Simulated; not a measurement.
# Te2Pd monolayer (2H): modes against biaxial strain in the plane of the sheet

Wanted: the shifts of the zone-centre modes of Te2Pd monolayer (2H) with strain.

Program: an electronic-structure code. Level of theory: DFT LDA, scalar-relativistic, plane waves, PAW; PAW set soft_1. Results are calculated unless marked as measured.

Most raw output is cut from this account.

### 1. Starting point

The cell holds 3 atoms: 1 Pd and 2 Te. Cell: a = 3.880 Å, b = 3.880 Å, c = 31.000 Å, α = 90.0°, β = 90.0°, γ = 120.0°. Vacuum lies along c. The height across the vacuum is the one that the program set for its solve, not the one typed.

### 2. A rough relaxation first

The start is far from rest, so a relaxation with loose tolerances brings it close first. The program lengthens the typed cell of 20.0 Å along the normal to 31.0 Å, as its cut-off of the electrostatics needs, and moves no atom.

input.yaml

```yaml
crystal:
  lattice:
    - [3.88, 0.0, 0.0]
    - [-1.94, 3.36018, 0.0]
    - [0.0, 0.0, 20.0]
  atoms:
    - { symbol: Pd, position: [0.333333, 0.666667, 0.5] }
    - { symbol: Te, position: [0.666667, 0.333333, 0.59] }
    - { symbol: Te, position: [0.666667, 0.333333, 0.41] }
  periodic: [true, true, false]
kpoints:
  mp_grid: { grid: [6, 6, 1] }
hamiltonian:
  xc: lda
  pseudopotentials: { kind: paw, paw: { folder: soft_1 }, xc_functional: pbe }
scf:
  occupations: { method: gaussian, width: 0.1 }
output:
  forces: true
  stress: true
  eigenvalues: true
relax:
  adjacent_minimum: "off"
  f_tol: 0.05
  max_steps: 80
  cell: { stress_2d_tol: 0.02 }
```

The run is started by

```console
$ dft run input.yaml --threads 4 --pin off --max-ram 16384MiB --backend cpu --events-out ev --progress --plain --runs-dir out
```

The job ended after 25 s (4 threads of Arm Neoverse V1, shared host; peak memory 0.66 GiB).

The steps of the relaxation:

| step | energy less that of the first step (eV) | largest force component (eV/Å) | volume (Å³) |
| --- | --- | --- | --- |
| 1 | 0.0000 | 2.0478 | 404.16 |
| 2 | -0.7100 | 0.9414 | 395.58 |
| 3 | -0.7465 | 0.9775 | 385.23 |
| 4 | -0.8290 | 0.0397 | 383.34 |
| 5 | -0.8308 | 0.0127 | 380.56 |
| 6 | -0.8319 | 0.0038 | 376.27 |
| 7 | -0.8318 | 0.0003 | 376.52 |
| 8* | -0.8303 | 0.0006 | 376.52 |

Relaxation steps marked * repeat the geometry before them on a plane-wave basis chosen anew for their cell, so energy and pressure can jump there.

The run keeps the 12 symmetry operations that it works with, so distortions that break them were not tested.

| cell as run | before | after | change |
| --- | --- | --- | --- |
| a (Å) | 3.880 | 3.745 | -3.5 % |
| b (Å) | 3.880 | 3.745 | -3.5 % |

The atoms that moved most (Å, along periodic axes as changes of fractional coordinates times the final cell, across vacuum about the mean position):

| atom | dx | dy | dz | length |
| --- | --- | --- | --- | --- |
| Te2 | 0.000 | 0.000 | -0.243 | 0.243 |
| Te3 | 0.000 | 0.000 | 0.243 | 0.243 |

The relaxed structure:

```xyz
3
Lattice="3.7449 0.0000 0.0000 -1.8725 3.2432 0.0000 0.0000 0.0000 31.0000" Properties=species:S:1:pos:R:3
Pd    0.0000    2.1621   10.0000
Te    1.8725    1.0811   11.5571
Te    1.8725    1.0811    8.4429
```

Numbers from this step:

| Property | Result |
| --- | --- |
| gap on the k-mesh | 0 eV |
| area per atom | 4.049 Å² |

The relaxation ends with a largest force component of 5.9e-4 eV/Å.

### 3. Bringing the structure to rest

Harmonic phonons are second derivatives at a point where the forces vanish, and they are wanted at zero stress, so atoms and cell are relaxed first.

input.yaml

```yaml
crystal:
  lattice:
    - [3.7449485536, 0.0, 0.0]
    - [-1.8724742768, 3.2432205833, 0.0]
    - [0.0, 0.0, 31.0]
  atoms:
    - { symbol: Pd, position: [0.3333333333, 0.6666666667, 0.3225806452] }
    - { symbol: Te, position: [0.6666666667, 0.3333333333, 0.3728108061] }
    - { symbol: Te, position: [0.6666666667, 0.3333333333, 0.2723504842] }
  periodic: [true, true, false]
kpoints:
  mp_grid: { grid: [15, 15, 1] }
hamiltonian:
  xc: lda
  pseudopotentials: { kind: paw, paw: { folder: soft_1 }, xc_functional: pbe }
scf:
  occupations: { method: gaussian, width: 0.1 }
output:
  forces: true
  stress: true
  eigenvalues: true
  write_density: true
  write_potential: true
  elf: true
  volumetric_format: npy
relax:
  adjacent_minimum: "off"
  f_tol: 0.005
  max_steps: 80
  cell: { stress_2d_tol: 0.02 }
```

Wall time 50 s (4 threads); peak memory 0.76 GiB; 3.2 min of CPU time.

Little changed from the start: no atom moved by 0.005 Å and no cell edge by 0.1 %.

Numbers from this step:

```
area per atom : 4.052 Å²
```

ELF in the ac plane at fractional y = 0.333, with atoms of Te within 0.2 Å of it. It is the smooth field of the valence electrons, not physical close to the nuclei.

Values, 24 rows by 14 columns, each cell a mean:
```
0.00 0.00 0.00 0.00 0.00 0.00 0.00 0.00 0.00 0.00 0.00 0.00 0.00 0.00
0.00 0.00 0.00 0.00 0.00 0.00 0.00 0.00 0.00 0.00 0.00 0.00 0.00 0.00
0.00 0.00 0.00 0.00 0.00 0.00 0.00 0.00 0.00 0.00 0.00 0.00 0.00 0.00
0.00 0.00 0.00 0.00 0.00 0.00 0.00 0.00 0.00 0.00 0.00 0.00 0.00 0.00
0.00 0.00 0.00 0.00 0.00 0.00 0.00 0.00 0.00 0.00 0.00 0.00 0.00 0.00
0.00 0.00 0.00 0.00 0.00 0.00 0.00 0.00 0.00 0.00 0.00 0.00 0.00 0.00
0.00 0.00 0.00 0.00 0.00 0.00 0.00 0.00 0.00 0.00 0.00 0.00 0.00 0.00
0.00 0.00 0.00 0.00 0.00 0.00 0.00 0.00 0.00 0.00 0.00 0.00 0.00 0.00
0.00 0.00 0.00 0.00 0.00 0.00 0.00 0.00 0.00 0.00 0.00 0.00 0.00 0.00
0.00 0.00 0.00 0.00 0.00 0.00 0.00 0.00 0.00 0.00 0.00 0.00 0.00 0.00
0.00 0.00 0.00 0.00 0.00 0.00 0.00 0.00 0.00 0.00 0.00 0.00 0.00 0.00
0.00 0.00 0.00 0.00 0.00 0.00 0.00 0.00 0.00 0.00 0.00 0.00 0.00 0.00
0.01 0.00 0.00 0.00 0.01 0.01 0.02 0.03 0.04 0.05 0.05 0.04 0.03 0.02
0.15 0.06 0.03 0.04 0.11 0.25 0.40 0.49 0.55 0.57 0.57 0.52 0.44 0.32
0.51 0.27 0.14 0.20 0.42 0.60 0.59 0.50 0.37 0.33 0.34 0.45 0.56 0.61
0.39 0.29 0.23 0.26 0.35 0.43 0.43 0.36 0.27 0.23 0.24 0.32 0.41 0.45
0.28 0.25 0.25 0.26 0.27 0.32 0.36 0.37 0.35 0.33 0.34 0.36 0.37 0.34
0.53 0.33 0.19 0.26 0.46 0.57 0.49 0.34 0.17 0.12 0.14 0.27 0.44 0.55
0.30 0.12 0.05 0.09 0.22 0.44 0.60 0.66 0.68 0.68 0.68 0.67 0.63 0.53
0.03 0.01 0.01 0.01 0.02 0.04 0.08 0.12 0.15 0.17 0.16 0.14 0.10 0.06
0.00 0.00 0.00 0.00 0.00 0.00 0.00 0.00 0.00 0.00 0.00 0.00 0.00 0.00
0.00 0.00 0.00 0.00 0.00 0.00 0.00 0.00 0.00 0.00 0.00 0.00 0.00 0.00
0.00 0.00 0.00 0.00 0.00 0.00 0.00 0.00 0.00 0.00 0.00 0.00 0.00 0.00
0.00 0.00 0.00 0.00 0.00 0.00 0.00 0.00 0.00 0.00 0.00 0.00 0.00 0.00
```
Columns run along a (3.7 Å), rows up along c (31.0 Å). Atoms in or near the plane, at fractional coordinates: Te at (0.67, 0.37), Te at (0.67, 0.27).

Electrostatic potential energy in the ac plane at fractional y = 0.333, with atoms of Te within 0.2 Å of it. With pseudopotentials it is smooth inside the atoms' cores, unlike the true potential.

Ten even steps from '0' (-28 eV) to '9' (0 eV), each cell a mean:
```
99999999999999
99999999999999
99999999999999
99999999999999
99999999999999
99999999999999
99999999999999
99999999999999
99999999999999
99999999999999
99999999999999
99999999999999
99999999999999
99999999999999
89998732344225
88888742344235
87778765444567
78998610465104
99999988777789
99999999999999
99999999999999
99999999999999
99999999999999
99999999999999
```
Columns run along a (3.7 Å; values clipped at the 3rd and 97th percentile), rows up along c (31.0 Å). Atoms in or near the plane, at fractional coordinates: Te at (0.67, 0.37), Te at (0.67, 0.27).

Valence density in the ac plane at fractional y = 0.333, with atoms of Te within 0.2 Å of it. It is the smooth field of the valence electrons, not physical close to the nuclei.

Ten steps, logarithmic in the rise over the least value, from '_' (0 e/Å³) to '@' (10 e/Å³), each cell a mean:
```
____________________________
____________________________
____________________________
____________________________
____________________________
____________________________
____________________________
____________________________
____________________________
____________________________
____________________________
____________________________
____________________________
__________________....______
::........::==**%%%%%%**==--
::::::::::--==++##%%%%**==--
::::----::::----==++====--::
::......::--==##@@@@@@##++--
__________....::::::::::....
____________________________
____________________________
____________________________
____________________________
____________________________
```
Columns run along a (3.7 Å), rows up along c (31.0 Å). Atoms in or near the plane, at fractional coordinates: Te at (0.67, 0.37), Te at (0.67, 0.27).

### 4. Tight relaxation

Phonons need small forces and stress, so the relaxation is finished with tight tolerances on 15×15×1 k points.

input.yaml, the sections that differ from step 3:

```yaml
crystal:
  lattice:
    - [3.7464627595, 0.0, 0.0]
    - [-1.8732313797, 3.244531924, 0.0]
    - [0.0, 0.0, 31.0]
  atoms:
    - { symbol: Pd, position: [0.3333333333, 0.6666666667, 0.3225806452] }
    - { symbol: Te, position: [0.6666666667, 0.3333333333, 0.3727144473] }
    - { symbol: Te, position: [0.6666666667, 0.3333333333, 0.272446843] }
  periodic: [true, true, false]
scf:
  occupations: { method: methfessel_paxton, width: 0.2 }
relax:
  adjacent_minimum: "off"
  f_tol: 0.001
  max_steps: 60
  cell: { stress_2d_tol: 0.002 }
# kpoints, hamiltonian, output: as in step 3
```

It took 68 s on 4 threads; peak memory 0.77 GiB.

Step by step:

| step | energy less that of the first step (eV) | largest force component (eV/Å) | volume (Å³) |
| --- | --- | --- | --- |
| 1 | 0.0000 | 0.0098 | 376.82 |
| 2 | 0.0000 | 0.0165 | 377.20 |
| 3 | 0.0000 | 0.0027 | 377.31 |
| 4 | 0.0000 | 0.0005 | 377.51 |
| 5 | 0.0000 | 0.0000 | 377.61 |
| 6* | 0.0000 | 0.0000 | 377.61 |

Relaxation steps marked * repeat the geometry before them on a plane-wave basis chosen anew for their cell, so energy and pressure can jump there.

The run keeps the 12 symmetry operations that it works with, so distortions that break them were not tested.

| cell as run | before | after | change |
| --- | --- | --- | --- |
| a (Å) | 3.746 | 3.750 | +0.1 % |
| b (Å) | 3.746 | 3.750 | +0.1 % |

The relaxed structure:

```cif
data_structure
_symmetry_space_group_name_H-M 'P 1'
_symmetry_Int_Tables_number 1
_cell_length_a 3.7504
_cell_length_b 3.7504
_cell_length_c 31.0000
_cell_angle_alpha 90.000
_cell_angle_beta 90.000
_cell_angle_gamma 120.000
_cell_volume 377.61
loop_
_atom_site_label
_atom_site_type_symbol
_atom_site_fract_x
_atom_site_fract_y
_atom_site_fract_z
_atom_site_occupancy
Pd1 Pd 0.33333 0.66667 0.32258 1
Te2 Te 0.66667 0.33333 0.37261 1
Te3 Te 0.66667 0.33333 0.27255 1
```

Numbers from this step:

| Item | Value |
| --- | --- |
| area per atom | 4.06 Å² |

Valence density in the ac plane at fractional y = 0.333, with atoms of Te within 0.2 Å of it. It is the smooth field of the valence electrons, not physical close to the nuclei.

Values in e/Å³, 24 rows by 14 columns, each cell a mean:
```
 0  0  0  0  0  0  0  0  0  0  0  0  0  0
 0  0  0  0  0  0  0  0  0  0  0  0  0  0
 0  0  0  0  0  0  0  0  0  0  0  0  0  0
 0  0  0  0  0  0  0  0  0  0  0  0  0  0
 0  0  0  0  0  0  0  0  0  0  0  0  0  0
 0  0  0  0  0  0  0  0  0  0  0  0  0  0
 0  0  0  0  0  0  0  0  0  0  0  0  0  0
 0  0  0  0  0  0  0  0  0  0  0  0  0  0
 0  0  0  0  0  0  0  0  0  0  0  0  0  0
 0  0  0  0  0  0  0  0  0  0  0  0  0  0
 0  0  0  0  0  0  0  0  0  0  0  0  0  0
 0  0  0  0  0  0  0  0  0  0  0  0  0  0
 0  0  0  0  0  0  0  0  0  0  0  0  0  0
 0  0  0  0  0  0  0  0  0  0  0  0  0  0
 0  0  0  0  0  0  1  2  4  6  5  2  1  0
 0  0  0  0  0  0  1  1  4  5  5  2  1  0
 0  0  0  0  0  0  0  0  1  1  1  1  0  0
 0  0  0  0  0  0  1  3  7 10  9  4  1  0
 0  0  0  0  0  0  0  0  0  0  0  0  0  0
 0  0  0  0  0  0  0  0  0  0  0  0  0  0
 0  0  0  0  0  0  0  0  0  0  0  0  0  0
 0  0  0  0  0  0  0  0  0  0  0  0  0  0
 0  0  0  0  0  0  0  0  0  0  0  0  0  0
 0  0  0  0  0  0  0  0  0  0  0  0  0  0
```
Columns run along a (3.8 Å), rows up along c (31.0 Å). Atoms in or near the plane, at fractional coordinates: Te at (0.67, 0.37), Te at (0.67, 0.27).

Electrostatic potential energy in the ac plane at fractional y = 0.333, with atoms of Te within 0.2 Å of it. With pseudopotentials it is smooth inside the atoms' cores, unlike the true potential.

Ten even steps from '_' (-28 eV) to '@' (0 eV), each cell a mean:
```
@@@@@@@@@@@@@@@@@@@@@@@@@@@@
@@@@@@@@@@@@@@@@@@@@@@@@@@@@
@@@@@@@@@@@@@@@@@@@@@@@@@@@@
@@@@@@@@@@@@@@@@@@@@@@@@@@@@
@@@@@@@@@@@@@@@@@@@@@@@@@@@@
@@@@@@@@@@@@@@@@@@@@@@@@@@@@
@@@@@@@@@@@@@@@@@@@@@@@@@@@@
@@@@@@@@@@@@@@@@@@@@@@@@@@@@
@@@@@@@@@@@@@@@@@@@@@@@@@@@@
@@@@@@@@@@@@@@@@@@@@@@@@@@@@
@@@@@@@@@@@@@@@@@@@@@@@@@@@@
@@@@@@@@@@@@@@@@@@@@@@@@@@@@
@@@@@@@@@@@@@@@@@@@@@@@@@@@@
@@@@@@@@@@@@@@@@@@@@@@@@@@@@
%%@@@@@@%%##--::--====::--++
%%%%%%%%%%##==::--====::--++
%%######%%##**++==--==++**##
##%%@@@@%%**..__==**++..__==
@@@@@@@@@@@@%%%%########%%@@
@@@@@@@@@@@@@@@@@@@@@@@@@@@@
@@@@@@@@@@@@@@@@@@@@@@@@@@@@
@@@@@@@@@@@@@@@@@@@@@@@@@@@@
@@@@@@@@@@@@@@@@@@@@@@@@@@@@
@@@@@@@@@@@@@@@@@@@@@@@@@@@@
```
Columns run along a (3.8 Å; values clipped at the 3rd and 97th percentile), rows up along c (31.0 Å). Atoms in or near the plane, at fractional coordinates: Te at (0.67, 0.37), Te at (0.67, 0.27).

ELF in the ac plane at fractional y = 0.333, with atoms of Te within 0.2 Å of it. It is the smooth field of the valence electrons, not physical close to the nuclei.

Values, 24 rows by 14 columns, each cell a mean:
```
0.00 0.00 0.00 0.00 0.00 0.00 0.00 0.00 0.00 0.00 0.00 0.00 0.00 0.00
0.00 0.00 0.00 0.00 0.00 0.00 0.00 0.00 0.00 0.00 0.00 0.00 0.00 0.00
0.00 0.00 0.00 0.00 0.00 0.00 0.00 0.00 0.00 0.00 0.00 0.00 0.00 0.00
0.00 0.00 0.00 0.00 0.00 0.00 0.00 0.00 0.00 0.00 0.00 0.00 0.00 0.00
0.00 0.00 0.00 0.00 0.00 0.00 0.00 0.00 0.00 0.00 0.00 0.00 0.00 0.00
0.00 0.00 0.00 0.00 0.00 0.00 0.00 0.00 0.00 0.00 0.00 0.00 0.00 0.00
0.00 0.00 0.00 0.00 0.00 0.00 0.00 0.00 0.00 0.00 0.00 0.00 0.00 0.00
0.00 0.00 0.00 0.00 0.00 0.00 0.00 0.00 0.00 0.00 0.00 0.00 0.00 0.00
0.00 0.00 0.00 0.00 0.00 0.00 0.00 0.00 0.00 0.00 0.00 0.00 0.00 0.00
0.00 0.00 0.00 0.00 0.00 0.00 0.00 0.00 0.00 0.00 0.00 0.00 0.00 0.00
0.00 0.00 0.00 0.00 0.00 0.00 0.00 0.00 0.00 0.00 0.00 0.00 0.00 0.00
0.00 0.00 0.00 0.00 0.00 0.00 0.00 0.00 0.00 0.00 0.00 0.00 0.00 0.00
0.01 0.00 0.00 0.00 0.01 0.01 0.02 0.03 0.04 0.05 0.04 0.04 0.03 0.02
0.15 0.06 0.03 0.04 0.11 0.25 0.40 0.49 0.55 0.57 0.56 0.52 0.44 0.32
0.51 0.27 0.14 0.20 0.42 0.60 0.59 0.50 0.38 0.33 0.35 0.45 0.56 0.62
0.39 0.29 0.23 0.26 0.35 0.43 0.43 0.36 0.26 0.23 0.24 0.32 0.41 0.45
0.28 0.25 0.25 0.26 0.27 0.32 0.36 0.37 0.35 0.33 0.34 0.37 0.37 0.34
0.53 0.33 0.19 0.26 0.46 0.57 0.50 0.34 0.17 0.12 0.14 0.27 0.45 0.55
0.30 0.12 0.05 0.08 0.22 0.44 0.59 0.66 0.68 0.68 0.68 0.67 0.62 0.52
0.03 0.01 0.01 0.01 0.02 0.04 0.08 0.12 0.15 0.16 0.16 0.13 0.10 0.06
0.00 0.00 0.00 0.00 0.00 0.00 0.00 0.00 0.00 0.00 0.00 0.00 0.00 0.00
0.00 0.00 0.00 0.00 0.00 0.00 0.00 0.00 0.00 0.00 0.00 0.00 0.00 0.00
0.00 0.00 0.00 0.00 0.00 0.00 0.00 0.00 0.00 0.00 0.00 0.00 0.00 0.00
0.00 0.00 0.00 0.00 0.00 0.00 0.00 0.00 0.00 0.00 0.00 0.00 0.00 0.00
```
Columns run along a (3.8 Å), rows up along c (31.0 Å). Atoms in or near the plane, at fractional coordinates: Te at (0.67, 0.37), Te at (0.67, 0.27).

The largest force component left is 0.036 meV/Å, within the tolerances set.

### 5. Modes at rest

The force constants come from the linear response of the density to a displacement.

The modes at rest are the reference of the series.

input.yaml, the sections that differ from step 4:

```yaml
crystal:
  lattice:
    - [3.7503792358, 0.0, 0.0]
    - [-1.8751896179, 3.2479236921, 0.0]
    - [0.0, 0.0, 31.0]
  atoms:
    - { symbol: Pd, position: [0.3333333333, 0.6666666667, 0.3225806452] }
    - { symbol: Te, position: [0.6666666667, 0.3333333333, 0.3726084385] }
    - { symbol: Te, position: [0.6666666667, 0.3333333333, 0.2725528518] }
  periodic: [true, true, false]
output:
  eigenvalues: true
phonons:
  method: dfpt
# kpoints, hamiltonian, scf: as in step 4
# relax: removed
```

The job ended after 3.4 min (4 threads; peak memory 2.2 GiB).

Numbers from this step:

```
sum-rule residual before enforcement                    : 3.25e-5 eV/Å²
point group                                             : -6m2
highest optical mode at the zone centre (no LO-TO term) : 158.5 cm⁻¹
lowest optical zone-centre mode                         : 97.62 cm⁻¹
```

Patterns of degenerate modes are one choice out of their space. Modes at Γ, with each element's share of the kinetic energy:

| mode | frequency (cm⁻¹) | symmetry | Pd % | Te % |
| --- | --- | --- | --- | --- |
| 1 | 0.0 | acoustic | 29 | 71 |
| 2 | 0.0 | acoustic | 29 | 71 |
| 3 | 0.0 | acoustic | 29 | 71 |
| 4 | 97.6 | E'' | 0 | 100 |
| 5 | 97.6 | E'' | 0 | 100 |
| 6 | 149.3 | A1' | 0 | 100 |
| 7 | 157.3 | A2'' | 71 | 29 |
| 8 | 158.5 | E' | 71 | 29 |
| 9 | 158.5 | E' | 71 | 29 |

Displacements in mode 4 (97.6 cm⁻¹), the largest set to 1:
```
Pd1  0.00  0.00  0.00
Te2 -0.27  1.00  0.00
Te3  0.27 -1.00  0.00
```

Displacements in mode 8 (158.5 cm⁻¹), the largest set to 1:
```
Pd1  0.00  1.00  0.00
Te2  0.00 -0.42  0.00
Te3  0.00 -0.42  0.00
```

Before it was imposed, the acoustic sum rule was missed by 3.3e-5 eV/Å². Small misses are needed for a sound result but don't prove that mesh and cutoff are converged. The lowest optical mode is real, 97.6 cm⁻¹.

### 6. A member of the series: biaxial strain of +5 % in the plane of the sheet

The cell takes a biaxial strain of +5 % in the plane of the sheet. The cell is held, and the atoms relax in it.

input.yaml, the sections that differ from step 5:

```yaml
crystal:
  lattice:
    - [3.9378981976, 0.0, 0.0]
    - [-1.9689490988, 3.4103198766, 0.0]
    - [0.0, 0.0, 31.0]
  atoms:
    - { symbol: Pd, position: [0.3333333333, 0.6666666667, 0.3225806452] }
    - { symbol: Te, position: [0.6666666667, 0.3333333333, 0.3693124443] }
    - { symbol: Te, position: [0.6666666667, 0.3333333333, 0.2758488461] }
  periodic: [true, true, false]
output:
  forces: true
  stress: true
  eigenvalues: true
relax:
  adjacent_minimum: "off"
  f_tol: 0.001
  max_steps: 60
# kpoints, hamiltonian, scf: as in step 5
# phonons: removed
```

Wall time 44 s (4 threads); peak memory 0.8 GiB.

Relaxation path:

| step | energy less that of the first step (eV) | largest force component (eV/Å) |
| --- | --- | --- |
| 1 | 0.0000 | 0.2188 |
| 2 | 0.0172 | 0.5622 |
| 3 | -0.0038 | 0.0196 |
| 4 | -0.0038 | 0.0001 |
| 5 | -0.0038 | 0.0001 |

Relaxation step 2 was tried and not accepted.

The run keeps the 12 symmetry operations that it works with, so distortions that break them were not tested.

The atoms that moved most (Å):

| atom | dx | dy | dz | length |
| --- | --- | --- | --- | --- |
| Te3 | 0.000 | 0.000 | 0.017 | 0.017 |
| Te2 | 0.000 | 0.000 | -0.017 | 0.017 |

The relaxed structure:

```xyz
3
Lattice="3.9379 0.0000 0.0000 -1.9689 3.4103 0.0000 0.0000 0.0000 31.0000" Properties=species:S:1:pos:R:3
Pd    0.0000    2.2735   10.0000
Te    1.9689    1.1368   11.4316
Te    1.9689    1.1368    8.5684
```

This step gave:

| Quantity | Value |
| --- | --- |
| area per atom | 4.476 Å² |

The largest force component left is 0.091 meV/Å.

### 7. Zone-centre modes of the member: biaxial strain of +5 % in the plane of the sheet

The zone-centre modes follow for biaxial strain of +5 % in the plane of the sheet.

input.yaml, the sections that differ from step 6:

```yaml
crystal:
  lattice:
    - [3.9378981976, 0.0, 0.0]
    - [-1.9689490988, 3.4103198766, 0.0]
    - [0.0, 0.0, 31.0]
  atoms:
    - { symbol: Pd, position: [0.3333333333, 0.6666666667, 0.3225806452] }
    - { symbol: Te, position: [0.6666666667, 0.3333333333, 0.3687613982] }
    - { symbol: Te, position: [0.6666666667, 0.3333333333, 0.2763998922] }
  periodic: [true, true, false]
output:
  eigenvalues: true
phonons:
  method: dfpt
# kpoints, hamiltonian, scf: as in step 6
# relax: removed
```

Wall time 3.8 min (4 threads); peak memory 2.4 GiB; 15 min of CPU time.

This step gave:

```yaml
sum_rule_residual_before_enforcement: 3.24e-5 eV/Å²
highest_optical_mode_at_the_zone_centre_no_lo_to_term: 169.8 cm⁻¹
lowest_optical_zone_centre_mode: 94.82 cm⁻¹
```

Patterns of degenerate modes are one choice out of their space. The modes at Γ (shares of kinetic energy by element, %):

| mode | frequency (cm⁻¹) | symmetry | Pd % | Te % |
| --- | --- | --- | --- | --- |
| 1 | 0.0 | acoustic | 29 | 71 |
| 2 | 0.0 | acoustic | 29 | 71 |
| 3 | 0.0 | acoustic | 29 | 71 |
| 4 | 94.8 | E'' | 0 | 100 |
| 5 | 94.8 | E'' | 0 | 100 |
| 6 | 136.6 | A2'' | 71 | 29 |
| 7 | 156.4 | E' | 71 | 29 |
| 8 | 156.4 | E' | 71 | 29 |
| 9 | 169.8 | A1' | 0 | 100 |

The lowest optical mode is real, 94.8 cm⁻¹, and the highest lies at 169.8 cm⁻¹.

For the highest optical mode at the zone centre (no LO-TO term), step 5 gave 158 cm⁻¹; this run, with strain 5 %, gives 170 cm⁻¹ (+7 %).

(Continued in part 2 of 2.)

[Logs are printed without paths, hosts, clocks, repeated set-up lines and the standing remarks that a program may print on its own settings, such as how far it seeks lower states.]

[Hosts, paths, dates, database ids (printed as entryN), source tags and the programs' standing remarks are cut or masked in the printed files.]
